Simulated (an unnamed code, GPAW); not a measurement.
# A 6-layer slab of Ti(0001): converging a work function, part 2 of 3

How do cutoff, mesh, smearing and the dipole layer change the work function of a 6-layer slab of Ti(0001)?

GPAW 26.7.0 and the unnamed code; unnamed-code plane waves; slab in vacuum with a dipole correction, relaxation (the session's first sound run).

So far, upper work function (eV): step 2 (relaxing the atoms) 4.37.

### Step 3. Plane waves, PBE

With the geometry fixed, the planar mean of the potential gives the vacuum level on each side.

This step: GPAW, PAW setups; slab in vacuum (GPAW 26.7.0).

Input file run.py:

```python
import json
import numpy as np
from ase import Atoms
from gpaw import GPAW, PW

slab = Atoms(
    ['Ti', 'Ti', 'Ti', 'Ti', 'Ti', 'Ti'],
    positions=[
        [2.95000, 1.70318, 7.00000],
        [0.00000, 0.00000, 9.34230],
        [2.95000, 1.70318, 11.68460],
        [0.00000, -0.00000, 13.98778],
        [2.95000, 1.70318, 16.37203],
        [-0.00000, -0.00000, 18.53831]],
    cell=[[2.95, 0.0, 0.0], [1.475, 2.55477, 0.0], [0.0, 0.0, 25.7115]],
    pbc=[True, True, False])

slab.calc = GPAW(mode=PW(400), xc='PBE', kpts={'size': (12, 12, 1), 'gamma': True},
                 occupations={'name': 'fermi-dirac', 'width': 0.1}, nbands='140%',
                 convergence={'density': 1e-05}, maxiter=200,
                 poissonsolver={'dipolelayer': 'xy'},
                 symmetry={'tolerance': 1e-3}, txt='slab.txt')
result = {}
energy = slab.get_potential_energy()
fermi = slab.calc.get_fermi_level()
v = slab.calc.get_electrostatic_potential().mean((0, 1)) - fermi
n = slab.calc.get_pseudo_density().mean((0, 1))
L = slab.cell[2, 2]
z = np.arange(len(v)) * L / len(v)
low, high = slab.positions[:, 2].min(), slab.positions[:, 2].max()
below, above = np.interp([low - 4.8, high + 4.8], z, v)
slopes = [np.interp(x, z, np.gradient(v, z)) for x in (low - 4.8, high + 4.8)]
eps = np.array([[slab.calc.get_eigenvalues(k, s) for k in range(len(slab.calc.get_ibz_k_points()))]
                for s in range(slab.calc.get_number_of_spins())]) - fermi
top, bottom = eps[eps < 0].max(), eps[eps > 0].min()
dipole = slab.get_dipole_moment()[2]
print(f'energy {energy:.4f} eV, Fermi level {fermi:.4f} eV, dipole {dipole:.5f} e A')
print(f'potential 4.8 A off the faces, from the Fermi level: lower {below:.4f} eV, upper {above:.4f} eV')
print(f'slope of the potential there: lower {slopes[0]:.5f}, upper {slopes[1]:.5f} eV/A')
print(f'nearest levels on the mesh: {top:.4f} and {bottom:.4f} eV')
print('magnetic moment', round(slab.get_magnetic_moment(), 3))
result.update(energy=energy, fermi=fermi, dipole=dipole, below=below, above=above, slopes=slopes, edges=[top, bottom],
              z=z.tolist(), v=v.tolist(), n=n.tolist(), positions=slab.positions.tolist(),
              forces=slab.get_forces(apply_constraint=False).tolist(), moments=slab.get_magnetic_moments().tolist())
json.dump(result, open('result.json', 'w'))
```

Command:

```sh
> OMP_NUM_THREADS=1 OPENBLAS_NUM_THREADS=1 python run.py
```

Output:

```text
energy -37.7700 eV, Fermi level 2.6968 eV, dipole 0.00160 e A
potential 4.8 A off the faces, from the Fermi level: lower 4.4116 eV, upper 4.3748 eV
slope of the potential there: lower -0.00273, upper 0.00280 eV/A
nearest levels on the mesh: -0.0100 and 0.0125 eV
magnetic moment 0.0
```

This step gave:

```yaml
dipole_along_the_normal: 0.001599 e·Å
levels_nearest_the_fermi_level_on_the_mesh: -0.01000, 0.01254 eV from the Fermi level
upper_work_function: 4.375 eV
lower_work_function: 4.412 eV
```

The electrostatic potential energy of an electron (without an applied field's), less the Fermi level, planar mean oscillates, so the rows of the table below give means over windows of 2.36 Å about each position, cut where the curve ends. Its maxima inside the range that stand out by 2 % of the span (Å: eV): 8.1: -0.199, 10.5: -0.389, 12.9: -0.670, 15.2: -0.209, 17.5: -1.36. Its minima: 7.0: -19.6, 9.3: -19.5, 11.7: -19.5, 14.0: -19.3, 16.4: -19.4, 18.5: -19.6.

Electrostatic potential energy of an electron (without an applied field's), less the Fermi level, planar mean against z; means over each step:

```csv
z (Å),"electrostatic potential energy of an electron (without an applied field's), less the Fermi level, planar mean (eV)"
1.18,4.41
3.54,4.35
5.90,-3.50
8.26,-8.32
10.62,-8.42
12.98,-8.76
15.34,-8.07
17.70,-9.71
20.06,0.383
22.42,4.35
24.78,4.38
```

The pseudo valence density, planar mean oscillates, so the rows of the table below give means over windows of 2.36 Å about each position, cut where the curve ends. Its maxima inside the range that stand out by 2 % of the span (Å: e/Å³): 7.1: 1.59, 9.4: 1.57, 11.8: 1.55, 13.9: 1.60, 16.3: 1.56, 18.6: 1.55. Its minima: 8.1: 0.191, 10.5: 0.188, 12.9: 0.194, 15.2: 0.180, 17.4: 0.233.

Table of pseudo valence density, planar mean by z; means over each step:

```
z (Å)  pseudo valence density, planar mean (e/Å³)
 1.18                                      9.4e-6
 3.54                                     0.00185
 5.90                                       0.386
 8.26                                       0.687
10.62                                       0.685
12.98                                       0.709
15.34                                       0.659
17.70                                       0.777
20.06                                       0.142
22.42                                      7.4e-4
24.78                                      4.5e-6
```

Force by atom:

```
atom  x (eV/Å)  y (eV/Å)  z (eV/Å)   size
 Ti1     0.000     0.000     0.532  0.532
 Ti2     0.000     0.000    -0.558  0.558
 Ti3     0.000     0.000     0.015  0.015
 Ti4     0.000     0.000     0.003  0.003
 Ti5     0.000     0.000    -0.016  0.016
 Ti6     0.000     0.000     0.023  0.023
```

The potential is flat to 0.003 eV/Å where it is read, so the vacuum is wide enough. The geometry is the other program's minimum; here the largest force on a free atom is 0.023 eV/Å.

### Step 4. Cutoff 200

The cutoff limits how sharply the smooth valence waves can vary, which tells mostly near the atoms.

Edit run.py of step 3 so:

```diff
@@ -17,3 +17,3 @@
 
-slab.calc = GPAW(mode=PW(400), xc='PBE', kpts={'size': (12, 12, 1), 'gamma': True},
+slab.calc = GPAW(mode=PW(200), xc='PBE', kpts={'size': (12, 12, 1), 'gamma': True},
                  occupations={'name': 'fermi-dirac', 'width': 0.1}, nbands='140%',
```

Output:

```text
energy -33.4604 eV, Fermi level 2.7248 eV, dipole 0.00168 e A
potential 4.8 A off the faces, from the Fermi level: lower 4.4541 eV, upper 4.4212 eV
slope of the potential there: lower -0.00590, upper 0.00746 eV/A
nearest levels on the mesh: -0.0272 and 0.0123 eV
magnetic moment 0.0
```

The run finished. A setting was moved off its sound value on purpose, so it serves as a test and not as the result.

The fault put into the input: a cutoff under that of the base run: the energy of the cell lies 4.3 eV from the base value (ecut = 200).

Side by side:

```csv
quantity,this run,sound run,difference
upper work function (eV),4.4212,4.3748,0.0463
lower work function (eV),4.4541,4.4116,0.0425
```

One result that differs is the upper work function, 4.42 eV against 4.37 eV.

### Step 5. Cutoff 300

The cutoff limits how sharply the smooth valence waves can vary, which tells mostly near the atoms.

Edit run.py of step 4 so:

```diff
@@ -17,3 +17,3 @@
 
-slab.calc = GPAW(mode=PW(200), xc='PBE', kpts={'size': (12, 12, 1), 'gamma': True},
+slab.calc = GPAW(mode=PW(300), xc='PBE', kpts={'size': (12, 12, 1), 'gamma': True},
                  occupations={'name': 'fermi-dirac', 'width': 0.1}, nbands='140%',
```

Output:

```text
energy -36.4852 eV, Fermi level 2.7018 eV, dipole 0.00159 e A
potential 4.8 A off the faces, from the Fermi level: lower 4.4155 eV, upper 4.3800 eV
slope of the potential there: lower -0.00274, upper 0.00313 eV/A
nearest levels on the mesh: -0.0103 and 0.0118 eV
magnetic moment 0.0
```

The run finished. A setting was moved off its sound value on purpose, so it serves as a test and not as the result.

The fault put into the input: a cutoff under that of the base run: the energy of the cell lies 1.3 eV from the base value (ecut = 300).

Side by side:

| quantity | this run | sound run | difference |
| --- | --- | --- | --- |
| upper work function (eV) | 4.3800 | 4.3748 | 0.00515 |
| lower work function (eV) | 4.4155 | 4.4116 | 0.00386 |

### Step 6. Cutoff 700: ecut = 700

The cutoff limits how sharply the smooth valence waves can vary, which tells mostly near the atoms.

Edit run.py of step 5 so:

```diff
@@ -17,3 +17,3 @@
 
-slab.calc = GPAW(mode=PW(300), xc='PBE', kpts={'size': (12, 12, 1), 'gamma': True},
+slab.calc = GPAW(mode=PW(700), xc='PBE', kpts={'size': (12, 12, 1), 'gamma': True},
                  occupations={'name': 'fermi-dirac', 'width': 0.1}, nbands='140%',
```

Output:

```text
energy -38.2495 eV, Fermi level 2.6938 eV, dipole 0.00155 e A
potential 4.8 A off the faces, from the Fermi level: lower 4.4088 eV, upper 4.3725 eV
slope of the potential there: lower -0.00266, upper 0.00265 eV/A
nearest levels on the mesh: -0.0103 and 0.0127 eV
magnetic moment 0.0
```

This step gave:

* dipole along the normal: 0.001552 e·Å
* levels nearest the Fermi level on the mesh: -0.01034, 0.01270 eV from the Fermi level
* upper work function: 4.372 eV
* lower work function: 4.409 eV

Electrostatic potential energy of an electron (without an applied field's), less the Fermi level, planar mean against z:

```
z (Å)  electrostatic potential energy of an electron (without an applied field's), less the Fermi level, planar mean (eV)
  0.0                                                                                                                4.39
  0.5                                                                                                                4.41
  1.0                                                                                                                4.41
  1.5                                                                                                                4.41
  2.0                                                                                                                4.41
  2.5                                                                                                                4.41
  3.0                                                                                                                4.40
  3.5                                                                                                                4.39
  4.0                                                                                                                4.34
  4.5                                                                                                                4.19
  5.0                                                                                                                3.76
  5.5                                                                                                                2.52
  6.0                                                                                                              -0.738
  6.5                                                                                                               -9.42
  7.0                                                                                                               -19.6
  7.5                                                                                                               -8.88
  8.0                                                                                                              -0.721
  8.5                                                                                                               -2.11
  9.0                                                                                                               -13.3
  9.5                                                                                                               -17.9
 10.0                                                                                                               -5.27
 10.5                                                                                                              -0.407
 11.0                                                                                                               -4.69
 11.5                                                                                                               -17.4
 12.0                                                                                                               -14.1
 12.5                                                                                                               -2.75
 13.0                                                                                                               -1.15
 13.5                                                                                                               -9.25
 14.0                                                                                                               -19.4
 14.5                                                                                                               -8.62
 15.0                                                                                                              -0.732
 15.5                                                                                                               -1.92
 16.0                                                                                                               -12.5
 16.5                                                                                                               -18.3
 17.0                                                                                                               -5.87
 17.5                                                                                                               -1.42
 18.0                                                                                                               -7.93
 18.5                                                                                                               -19.3
 19.0                                                                                                               -10.5
 19.5                                                                                                               -1.18
 20.0                                                                                                                2.33
 20.5                                                                                                                3.66
 21.0                                                                                                                4.14
 21.5                                                                                                                4.30
 22.0                                                                                                                4.35
 22.5                                                                                                                4.37
 23.0                                                                                                                4.37
 23.5                                                                                                                4.37
 24.0                                                                                                                4.37
 24.5                                                                                                                4.37
 25.0                                                                                                                4.37
 25.5                                                                                                                4.38
```

The pseudo valence density, planar mean oscillates, so the rows of the table below give means over windows of 2.25 Å about each position, cut where the curve ends. Its maxima inside the range that stand out by 2 % of the span (Å: e/Å³): 7.1: 1.59, 9.3: 1.62, 11.7: 1.61, 14.0: 1.63, 16.4: 1.62, 18.5: 1.60. Its minima: 8.2: 0.191, 10.4: 0.190, 12.9: 0.195, 15.1: 0.182, 17.5: 0.229.

Table of pseudo valence density, planar mean by z; means over each step:

```csv
z (Å),"pseudo valence density, planar mean (e/Å³)"
1.12,7.4e-6
3.38,0.00119
5.62,0.189
7.88,0.665
10.12,0.671
12.38,0.691
14.62,0.677
16.88,0.725
19.12,0.621
21.38,0.00631
23.62,4.5e-5
```

Force by atom:

```
atom  x (eV/Å)  y (eV/Å)  z (eV/Å)   size
 Ti1     0.000     0.000     0.524  0.524
 Ti2     0.000     0.000    -0.555  0.555
 Ti3     0.000     0.000     0.016  0.016
 Ti4     0.000     0.000     0.002  0.002
 Ti5     0.000     0.000    -0.011  0.011
 Ti6     0.000     0.000     0.022  0.022
```

The upper face's work function is 4.372 eV, against 4.375 eV in the first plane-wave PBE run at this geometry.

### Step 7. K mesh 4×4

The mesh in the plane samples the bands: a metal's Fermi level needs it dense, and band edges must lie on it.

Edit run.py of step 6 so:

```diff
@@ -17,3 +17,3 @@
 
-slab.calc = GPAW(mode=PW(700), xc='PBE', kpts={'size': (12, 12, 1), 'gamma': True},
+slab.calc = GPAW(mode=PW(400), xc='PBE', kpts={'size': (4, 4, 1), 'gamma': True},
                  occupations={'name': 'fermi-dirac', 'width': 0.1}, nbands='140%',
```

Output:

```text
energy -37.8086 eV, Fermi level 2.6636 eV, dipole -0.00040 e A
potential 4.8 A off the faces, from the Fermi level: lower 4.3725 eV, upper 4.3836 eV
slope of the potential there: lower -0.00251, upper 0.00270 eV/A
nearest levels on the mesh: -0.0112 and 0.0387 eV
magnetic moment 0.0
```

The run finished with changed settings (kpts = [4, 4]); it serves as a test.

The two runs compared:

```
                quantity  this run  sound run  difference
upper work function (eV)    4.3836     4.3748     0.00876
lower work function (eV)    4.3725     4.4116     -0.0391
```

One result that differs is the lower work function, 4.37 eV against 4.41 eV.

### Step 8. K mesh 7×7

The mesh in the plane samples the bands: a metal's Fermi level needs it dense, and band edges must lie on it.

Edit run.py of step 7 so:

```diff
@@ -17,3 +17,3 @@
 
-slab.calc = GPAW(mode=PW(400), xc='PBE', kpts={'size': (4, 4, 1), 'gamma': True},
+slab.calc = GPAW(mode=PW(400), xc='PBE', kpts={'size': (7, 7, 1), 'gamma': True},
                  occupations={'name': 'fermi-dirac', 'width': 0.1}, nbands='140%',
```

Output:

```text
energy -37.7581 eV, Fermi level 2.6862 eV, dipole 0.00135 e A
potential 4.8 A off the faces, from the Fermi level: lower 4.4178 eV, upper 4.3871 eV
slope of the potential there: lower -0.00267, upper 0.00275 eV/A
nearest levels on the mesh: -0.0122 and 0.0354 eV
magnetic moment 0.0
```

The run finished with changed settings (kpts = [7, 7]); it serves as a test.

The two runs compared:

| quantity | this run | sound run | difference |
| --- | --- | --- | --- |
| upper work function (eV) | 4.3871 | 4.3748 | 0.0122 |
| lower work function (eV) | 4.4178 | 4.4116 | 0.00616 |

### Step 9. K mesh 18×18: kpts = [18, 18]

The mesh in the plane samples the bands: a metal's Fermi level needs it dense, and band edges must lie on it.

Edit run.py of step 8 so:

```diff
@@ -17,3 +17,3 @@
 
-slab.calc = GPAW(mode=PW(400), xc='PBE', kpts={'size': (7, 7, 1), 'gamma': True},
+slab.calc = GPAW(mode=PW(400), xc='PBE', kpts={'size': (18, 18, 1), 'gamma': True},
                  occupations={'name': 'fermi-dirac', 'width': 0.1}, nbands='140%',
```

Output:

```text
energy -37.7697 eV, Fermi level 2.6967 eV, dipole 0.00160 e A
potential 4.8 A off the faces, from the Fermi level: lower 4.4105 eV, upper 4.3738 eV
slope of the potential there: lower -0.00273, upper 0.00279 eV/A
nearest levels on the mesh: -0.0158 and 0.0042 eV
magnetic moment 0.0
```

This step gave:

```yaml
dipole_along_the_normal: 0.001596 e·Å
levels_nearest_the_fermi_level_on_the_mesh: -0.01581, 0.004153 eV from the Fermi level
upper_work_function: 4.374 eV
lower_work_function: 4.410 eV
```

The upper face's work function is 4.374 eV, against 4.375 eV in the first plane-wave PBE run at this geometry.

(Continued in part 3 of 3.)

[Logs are printed without paths, hosts, clocks, repeated set-up lines and the standing remarks that a program may print on its own settings, such as how far it seeks lower states.]

[Hosts, paths, dates, database ids (printed as entryN), source tags and the programs' standing remarks are cut or masked in the printed files.]
